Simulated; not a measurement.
# SiO2 (Cristobalite, P4_12_12): modes against biaxial strain in the (001) plane, that of a and b, part 2 of 3

Wanted: the shifts of the zone-centre modes of SiO2 (Cristobalite, P4_12_12) with strain.

DFT LDA, scalar-relativistic, plane waves, PAW; PAW set soft_1.

So far. Step 3 (Tight relaxation): The largest force component left is 0.11 meV/Å and the pressure is -0.002 GPa, within the tolerances set. The cell now holds 13.99 Å³/atom.

The database entry behind the starting cell lists a temperature of 340 K, so it need not match the best structure at ambient conditions.

### Step 4. Zone-centre response at rest

The modes at rest are the reference of the series, and the response to a field gives the dielectric tensor and the Born charges.

input.yaml

```yaml
crystal:
  lattice:
    - [4.9433740821, 0.0, 0.0]
    - [0.0, 4.9433740821, 0.0]
    - [0.0, 0.0, 6.8685341161]
  atoms:
    - { symbol: O, position: [0.2372244518, 0.1137106022, 0.1835256194] }
    - { symbol: O, position: [0.3862893978, 0.7372244518, 0.4335256194] }
    - { symbol: O, position: [0.7627755482, 0.8862893978, 0.6835256194] }
    - { symbol: O, position: [0.6137106022, 0.2627755482, 0.9335256194] }
    - { symbol: O, position: [0.7372244518, 0.3862893978, 0.5664743806] }
    - { symbol: O, position: [0.8862893978, 0.7627755482, 0.3164743806] }
    - { symbol: O, position: [0.2627755482, 0.6137106022, 0.0664743806] }
    - { symbol: O, position: [0.1137106022, 0.2372244518, 0.8164743806] }
    - { symbol: Si, position: [0.3045514045, 0.3045514045, 0.0] }
    - { symbol: Si, position: [0.1954485955, 0.8045514045, 0.25] }
    - { symbol: Si, position: [0.6954485955, 0.6954485955, 0.5] }
    - { symbol: Si, position: [0.8045514045, 0.1954485955, 0.75] }
kpoints:
  mp_grid: { grid: [4, 4, 4] }
hamiltonian:
  xc: lda
  pseudopotentials: { kind: paw, paw: { folder: soft_1 }, xc_functional: pbe }
scf:
  occupations: { method: fixed }
output:
  eigenvalues: true
phonons:
  method: dfpt
  dielectric: true
  rigid_motions: translations
```

Launch:

```console
> dft run input.yaml --threads 8 --pin off --max-ram 20480MiB --backend cpu --events-out ev --progress --plain --runs-dir out
```

Numbers of over 12 decimals in the logs are rounded to 6 here.

What it wrote:

```text
[...]
Crystal: 12 atoms, lattice volume = 167.846 Å³
Basis set: ecut = 420 eV, 3291 PW (Γ), exchange–correlation on 72×72×96 points (8 copies of the dense FFT grid, shifted against one another)
Bands: 44, of which v1, the nominal top of the filled ones, is band 32 counted from 1 (31 counted from 0)
Symmetry: 8 space group operations
k-points: 36 of 64 (irreducible under 1 space group operation, time reversal used)
[...]
SCF iter   1: F=—  HF=-6897.350670 eV  |F-HF|=—  |Δ(HF+E_count)|=         —  Δρ=1.20e-1  dr2=2.18e1  ethr=3.10e-3  ⟨swp⟩=4.7  Hψ=6461  notcnv=0  defer=326
[...]
SCF iter   9: F=-6890.789011 eV  HF=-6890.789011 eV  |F-HF|=8.55e-11  |Δ(HF+E_count)|=   3.87e-9  Δρ=2.20e-7  dr2=5.02e-11  ethr=1.00e-12  ⟨swp⟩=17.2  Hψ=13926  notcnv=0
SCF 1 converged in 9 iterations: F = -6890.789011 eV  dr2 = 5.02e-11
[...]
DFPT response loops at Γ: preconditioner auto → none (the input reference at scf.mixing.eps_inf says where Resta's filter doesn't serve); β = 0.50; Broyden in place of MSR1
── the response to a field inside a basis, on 4×4×4 k-points: an SCF that follows is theirs, and a resumed run solves both again ──
Bands: 33, of which v1, the nominal top of the filled ones, is band 32 counted from 1 (31 counted from 0)
k-points: 6 of 64 (time reversal used)
[...]
Eigensolver: Dense (6 Hₖ)
SCF iter   1: F=—  HF=-6890.618284 eV  |F-HF|=—  |Δ(HF+E_count)|=         —  Δρ=4.34e-4  dr2=8.75e-5  ethr=1.00e-1
[...]
SCF iter   5: F=-6890.618289 eV  HF=-6890.618289 eV  |F-HF|=2.30e-9  |Δ(HF+E_count)|=   2.31e-8  Δρ=9.19e-7  dr2=1.82e-9  ethr=1.61e-10
SCF 1 converged in 5 iterations: F = -6890.618289 eV  dr2 = 1.82e-9
[...]
SCF converged after 9 iterations
Free energy (F): -6890.789011 eV
[...]
Internal energy: -6890.789011 eV  (E = F + TS)
E sigma→0 (E₀):  -6890.789011 eV
Fermi energy:    1.228993 eV
[...]
--- Band table (eV; the first three rows and the last of 36) ---
  k-point 0: bands = [... 28 lower, 0.5385, 0.9064, 0.9064, 1.2290, 6.7828, 9.8573, 9.8573, 10.3926, ... 8 higher]
  k-point 1: bands = [... 28 lower, 0.5796, 0.6944, 0.8858, 1.1141, 7.1432, 9.1718, 10.0616, 10.4587, ... 8 higher]
  k-point 2: bands = [... 28 lower, 0.6710, 0.6710, 0.8364, 0.8364, 8.0601, 8.0601, 10.4241, 10.4241, ... 8 higher]
  k-point 35: bands = [... 28 lower, 0.6259, 0.6259, 0.6259, 0.6259, 10.2766, 10.2766, 10.2766, 10.2766, ... 8 higher]
--- Phonons (Γ-DFPT): 5 representative perturbations + reference, on 36 of 64 k-points (Σ response iterations 19) ---
  k mesh reduced under 1 symmetry operation, with k and −k counted as one. Each operation leaves every solved perturbation unchanged. A smaller set is not considered because the run solves the response to a homogeneous field
  ASR residual: 5.027e-5 → 0.000e0 eV/Å²; symmetrization residual: 2.577e-6 eV/Å²
  ASR residual per site (eV/Å²): 5.03e-5 5.03e-5 5.03e-5 5.03e-5 5.03e-5 5.03e-5 5.03e-5 5.03e-5 2.58e-5 2.58e-5 2.58e-5 2.58e-5
  Γ frequencies (cm⁻¹): 0.00 0.00 0.00 46.16 116.49 149.41 149.41 227.42 258.85 258.85 270.44 280.48 347.49 365.17 371.20 371.20 414.95 429.66 453.50 453.50 477.22 610.22 610.22 782.71 783.00 783.38 792.26 792.26 1077.41 1080.08 1080.08 1080.89 1085.83 1120.73 1190.43 1190.43
  ε∞ (high-frequency dielectric tensor):
        2.326370     0.000000     0.000000
        0.000000     2.326370     0.000000
        0.000000     0.000000     2.312485
  ε⁰ (static dielectric tensor: ions relaxed, cell fixed):
        4.215129    -0.000000     0.000000
       -0.000000     4.215129    -0.000000
        0.000000    -0.000000     3.969644
  ε⁰ − ε∞ (ionic part):
        1.888759    -0.000000     0.000000
       -0.000000     1.888759    -0.000000
        0.000000    -0.000000     1.657159
  softest optical mode at Γ: 46.16 cm⁻¹; the repairs (sum rule, projections) moved no ω² at Γ by more than (1.64 cm⁻¹)²
  Born effective charges Z* (e; rows j = field, columns β = displacement):
    site 0:
        -1.04437   -0.17093    0.07755
        -0.23269   -2.30035    0.79344
         0.22223    0.79221   -1.64495
    site 1:
        -2.30035    0.23269   -0.79344
         0.17093   -1.04437    0.07755
        -0.79221    0.22223   -1.64495
    site 2:
        -1.04437   -0.17093   -0.07755
        -0.23269   -2.30035   -0.79344
        -0.22223   -0.79221   -1.64495
    site 3:
        -2.30035    0.23269    0.79344
         0.17093   -1.04437   -0.07755
         0.79221   -0.22223   -1.64495
    site 4:
        -1.04437    0.17093   -0.07755
         0.23269   -2.30035    0.79344
        -0.22223    0.79221   -1.64495
    site 5:
        -2.30035   -0.23269    0.79344
        -0.17093   -1.04437    0.07755
         0.79221    0.22223   -1.64495
    site 6:
        -1.04437    0.17093    0.07755
         0.23269   -2.30035   -0.79344
         0.22223   -0.79221   -1.64495
    site 7:
        -2.30035   -0.23269   -0.79344
        -0.17093   -1.04437   -0.07755
        -0.79221   -0.22223   -1.64495
    site 8:
         3.34472    0.02406    0.18580
         0.02406    3.34472   -0.18580
        -0.35511    0.35511    3.28991
    site 9:
         3.34472   -0.02406    0.18580
        -0.02406    3.34472    0.18580
        -0.35511   -0.35511    3.28991
    site 10:
         3.34472    0.02406   -0.18580
[...]
site 11:
[...]
Z* charge neutrality: 5.895e-3 e pre-enforcement
  solved inside a basis spanned on kpoints, on 4×4×4 k-points, its susceptibility summed on 8×8×6: ε∞ is read to err by 8.4e-3, Z* by 1.2e-2 e (field_mesh: kpoints solves on kpoints); Z* is corrected for what the basis lacks
  optical modes at Γ without the LO–TO term, one row a degenerate level:
      ω (cm⁻¹)  modes    IR ((D/Å)²/amu)
[...]
optical modes at Γ + LO–TO along q̂ = [1.0000, 0.0000, 0.0000]:
      ω (cm⁻¹)  modes    IR ((D/Å)²/amu)
[...]
optical modes at Γ + LO–TO along q̂ = [0.0000, 1.0000, 0.0000]:
      ω (cm⁻¹)  modes    IR ((D/Å)²/amu)
[...]
optical modes at Γ + LO–TO along q̂ = [0.0000, 0.0000, 1.0000]:
      ω (cm⁻¹)  modes    IR ((D/Å)²/amu)
[...]
517.68      1             5.0193
        610.22      2             4.6822
        782.71      1             0.0000
        783.00      1             0.0000
        792.26      2             0.0617
        805.97      1             4.4843
       1077.41      1             0.0000
       1080.08      2           115.6553
       1080.89      1             0.0000
       1120.73      1             0.0000
       1190.43      2             2.9211
       1229.38      1            65.3119
```

It took 77 s on 8 threads of Arm Neoverse N1, shared host; peak memory 1.4 GiB; 9.2 min of CPU time.

In the SCF lines HF is the Harris–Foulkes energy and dr2 the Hartree energy of the density residual, in eV; the loop may stop once dr2 is under the threshold and the program's other checks hold. Hψ counts applications of the Hamiltonian.

This step gave:

| Quantity | Value |
| --- | --- |
| sum-rule residual before enforcement | 5.03e-5 eV/Å² |
| miss of the charge sum rule | 0.005895 e |
| estimated error of the dielectric tensor | 0.008401 |
| estimated error of the Born charges | 0.01229 e |
| point group | 422 |
| highest optical mode at the zone centre (no LO-TO term) | 1190 cm⁻¹ |
| lowest optical zone-centre mode | 46.16 cm⁻¹ |
| mean high-frequency dielectric constant | 2.322 |
| largest Born charge (third of the trace) | 3.326 e |
| mean static dielectric constant | 4.133 |
| top of the zone-centre spectrum with the field | 1239 cm⁻¹ |

Without the LO-TO term. Patterns of degenerate modes are one choice out of their space. The modes at Γ (shares of kinetic energy by element, %); the lowest 24 and highest 6 of 36:

```csv
mode,frequency (cm⁻¹),symmetry,O %,Si %
1,0.0,acoustic,53,47
2,0.0,acoustic,53,47
3,0.0,acoustic,53,47
4,46.2,B1,98,2
5,116.5,B1,65,35
6,149.4,E,86,14
7,149.4,E,86,14
8,227.4,A1,46,54
9,258.9,E,100,0
10,258.9,E,100,0
11,270.4,B2,91,9
12,280.5,A2,85,15
13,347.5,A1,98,2
14,365.2,B1,48,52
15,371.2,E,77,23
16,371.2,E,77,23
17,414.9,A1,80,20
18,429.7,B2,94,6
19,453.5,E,72,28
20,453.5,E,72,28
21,477.2,A2,69,31
22,610.2,E,39,61
23,610.2,E,39,61
24,782.7,B2,15,85
31,1080.1,E,76,24
32,1080.9,B1,77,23
33,1085.8,A2,75,25
34,1120.7,B2,100,0
35,1190.4,E,78,22
36,1190.4,E,78,22
```

Displacements in mode 4 (46.2 cm⁻¹), the largest set to 1:
```
O1  -1.00  0.22 -0.15
O2   0.22  1.00  0.15
O3   1.00 -0.22 -0.15
O4  -0.22 -1.00  0.15
O5  -1.00 -0.22  0.15
O6   0.22 -1.00 -0.15
O7   1.00  0.22  0.15
O8  -0.22  1.00 -0.15
Si9 -0.11  0.11 -0.01
Si10 0.11  0.11  0.01
Si11 0.11 -0.11 -0.01
Si12-0.11 -0.11  0.01
```

Displacements in mode 28 (792.3 cm⁻¹), the largest set to 1:
```
O1  -0.07  0.37  0.40
O2   0.43  0.04 -0.48
O3  -0.07  0.37 -0.40
O4   0.43  0.04  0.48
O5  -0.03 -0.36 -0.39
O6  -0.44  0.08 -0.48
O7  -0.03 -0.36  0.39
O8  -0.44  0.08  0.48
Si9 -0.94  0.77 -0.65
Si10 1.00 -0.84  0.06
Si11-0.94  0.77  0.65
Si12 1.00 -0.84 -0.06
```

Optical modes at the zone centre, without and with the macroscopic field of the longitudinal modes; each column is sorted by frequency, so a row need not hold one and the same mode. Modes with and without the field, by row:

```csv
rank among optical modes,no field (cm⁻¹),"q along (1, 0, 0) (cm⁻¹)","q along (0, 0, 1) (cm⁻¹)"
1,46.2,46.2,46.2
2,116.5,116.5,116.5
3,149.4,149.4,149.4
4,149.4,151,149.4
5,227.4,227.4,227.4
6,258.9,258.9,258.9
7,258.9,259.4,258.9
8,270.4,270.4,270.4
9,280.5,280.5,290.8
10,347.5,347.5,347.5
11,365.2,365.2,365.2
12,371.2,371.2,371.2
13,371.2,378.1,371.2
14,414.9,414.9,414.9
15,429.7,429.7,429.7
16,453.5,453.5,453.5
17,453.5,477.2,453.5
18,477.2,510,517.7
19,610.2,610.2,610.2
20,610.2,621.2,610.2
21,782.7,782.7,782.7
22,783,783,783
23,783.4,783.4,792.3
24,792.3,792.3,792.3
25,792.3,792.3,806
26,1077,1077,1077
27,1080,1080,1080
28,1080,1081,1080
29,1081,1086,1081
30,1086,1121,1121
31,1121,1183,1190
32,1190,1190,1190
33,1190,1239,1229
```

Born charge (rows field, columns displacement) (e), principal values of the symmetric part by kind of site:

```csv
atom,atoms with these values,low,middle,high,mean
O1,8,-2.87,-1.12,-1.01,-1.66
Si9,4,3.18,3.37,3.43,3.33
```

In full for O1:

```
-1.04 -0.17  0.08
-0.23 -2.30  0.79
 0.22  0.79 -1.65
```

High-frequency dielectric tensor:

```
2.33 0.00 0.00
0.00 2.33 0.00
0.00 0.00 2.31
```

Static dielectric tensor (ions relaxed, fixed cell):

```
4.22 0.00 0.00
0.00 4.22 0.00
0.00 0.00 3.97
```

Transverse modes. Infrared lines, with heights relative to the strongest:

```csv
position (cm⁻¹),lines merged,relative intensity
46,1,0.0
116,1,0.0
149,1,0.3
227,1,0.0
259,1,0.2
270,1,0.0
280,1,1.6
348,1,0.0
365,1,0.0
371,1,4.1
415,1,0.0
430,1,0.0
454,1,23
477,1,9.0
610,1,4.0
783,3,7.9
792,1,0.1
1077,1,0.0
1080,1,100
1081,1,0.0
1086,1,47
1121,1,0.0
1190,1,2.5
```

Before it was imposed, the acoustic sum rule was missed by 5.0e-5 eV/Å² and the charge sum rule by 0.0059 e. Small misses are needed for a sound result but don't prove that mesh and cutoff are converged. The lowest optical mode is real, 46.2 cm⁻¹.

### Step 5. Relaxation of a member: biaxial strain of +4 % in the (001) plane, that of a and b

The cell takes a biaxial strain of +4 % in the (001) plane, that of a and b. The strained lengths are held, while the rest of the cell and the atoms relax.

input.yaml

```yaml
crystal:
  lattice:
    - [5.1411090454, 0.0, 0.0]
    - [0.0, 5.1411090454, 0.0]
    - [0.0, 0.0, 6.9767407867]
  atoms:
    - { symbol: O, position: [0.2421994902, 0.0861003023, 0.1714682404] }
    - { symbol: O, position: [0.4138996977, 0.7421994902, 0.4214682404] }
    - { symbol: O, position: [0.7578005098, 0.9138996977, 0.6714682404] }
    - { symbol: O, position: [0.5861003023, 0.2578005098, 0.9214682404] }
    - { symbol: O, position: [0.7421994902, 0.4138996977, 0.5785317596] }
    - { symbol: O, position: [0.9138996977, 0.7578005098, 0.3285317596] }
    - { symbol: O, position: [0.2578005098, 0.5861003023, 0.0785317596] }
    - { symbol: O, position: [0.0861003023, 0.2421994902, 0.8285317596] }
    - { symbol: Si, position: [0.2911760321, 0.2911760321, 0.0] }
    - { symbol: Si, position: [0.2088239679, 0.7911760321, 0.25] }
    - { symbol: Si, position: [0.7088239679, 0.7088239679, 0.5] }
    - { symbol: Si, position: [0.7911760321, 0.2088239679, 0.75] }
kpoints:
  mp_grid: { grid: [4, 4, 4] }
hamiltonian:
  xc: lda
  pseudopotentials: { kind: paw, paw: { folder: soft_1 }, xc_functional: pbe }
scf:
  occupations: { method: fixed }
output:
  forces: true
  stress: true
  eigenvalues: true
relax:
  adjacent_minimum: "off"
  f_tol: 0.001
  max_steps: 60
  cell: { stress_tol: 0.01, fix: [a, b, gamma] }
```

What it wrote:

```text
[...]
Crystal: 12 atoms, lattice volume = 184.402 Å³
Basis set: ecut = 420 eV, 3631 PW (Γ)
Bands: 44, of which v1, the nominal top of the filled ones, is band 32 counted from 1 (31 counted from 0)
Symmetry: 8 space group operations
[...]
k-points: 18 of 64
[...]
- { symbol: O, position: [0.743899, 0.424549, 0.583664] }
    - { symbol: O, position: [0.924549, 0.756101, 0.333664] }
    - { symbol: O, position: [0.256101, 0.575451, 0.083664] }
    - { symbol: O, position: [0.075451, 0.243899, 0.833664] }
    - { symbol: Si, position: [0.286014, 0.286014, 0] }
    - { symbol: Si, position: [0.213986, 0.786014, 0.25] }
    - { symbol: Si, position: [0.713986, 0.713986, 0.5] }
    - { symbol: Si, position: [0.786014, 0.213986, 0.750000] }
[key lines of the parts left out:]
SCF converged after 6 iterations
Free energy (F): -6890.715609 eV
Fermi energy:    0.508880 eV
P = ⅓ Tr σ = -1.0757 GPa (-10.757 kbar)
```

The job ended after 39 s (8 threads; peak memory 0.62 GiB; 4.8 min of CPU time).

Step by step:

```csv
step,energy less that of the first step (eV),largest force component (eV/Å),pressure (GPa),volume (Å³)
1,0.0000,0.2462,-3.93,184.40
2,-0.0194,0.1583,-3.01,183.72
3,-0.0331,0.0538,-1.50,182.77
4,-0.0352,0.0077,-1.16,184.04
5,-0.0334,0.0104,-1.11,185.14
6,-0.0331,0.0005,-1.10,185.25
7*,-0.0358,0.0007,-1.08,185.25
8,-0.0354,0.0002,-1.08,185.42
9*,-0.0361,0.0002,-1.08,185.42
10,-0.0359,0.0001,-1.08,185.50
11*,-0.0361,0.0001,-1.08,185.50
```

Relaxation steps marked * repeat the geometry before them on a plane-wave basis chosen anew for their cell, so energy and pressure can jump there.

The run keeps the 8 symmetry operations that it works with, so distortions that break them were not tested.

```csv
"conventional cell, symmetrised",before,after,change
a (Å),5.141,5.141,-0.0 %
b (Å),5.141,5.141,-0.0 %
c (Å),6.977,7.018,+0.6 %
volume (Å³/atom),15.37,15.46,+0.6 %
```

The atoms that moved most (Å, as changes of fractional coordinates times the final cell):

```csv
atom,dx,dy,dz,length
O6,0.055,-0.009,0.036,0.066
O1,0.009,-0.055,-0.036,0.066
O2,0.055,0.009,-0.036,0.066
O8,-0.055,0.009,0.036,0.066
O7,-0.009,-0.055,0.036,0.066
O3,-0.009,0.055,-0.036,0.066
O5,0.009,0.055,0.036,0.066
O4,-0.055,-0.009,-0.036,0.066
```

This step gave:

- pressure: -1.076 GPa
- gap on the k-mesh: 5.357 eV
- volume per atom: 15.46 Å³

The largest force component left is 0.082 meV/Å.

[end of part 2 of 3]

[Logs are printed without paths, hosts, clocks, repeated set-up lines and the standing remarks that a program may print on its own settings, such as how far it seeks lower states.]

[Hosts, paths, dates, database ids (printed as entryN), source tags and the programs' standing remarks are cut or masked in the printed files.]
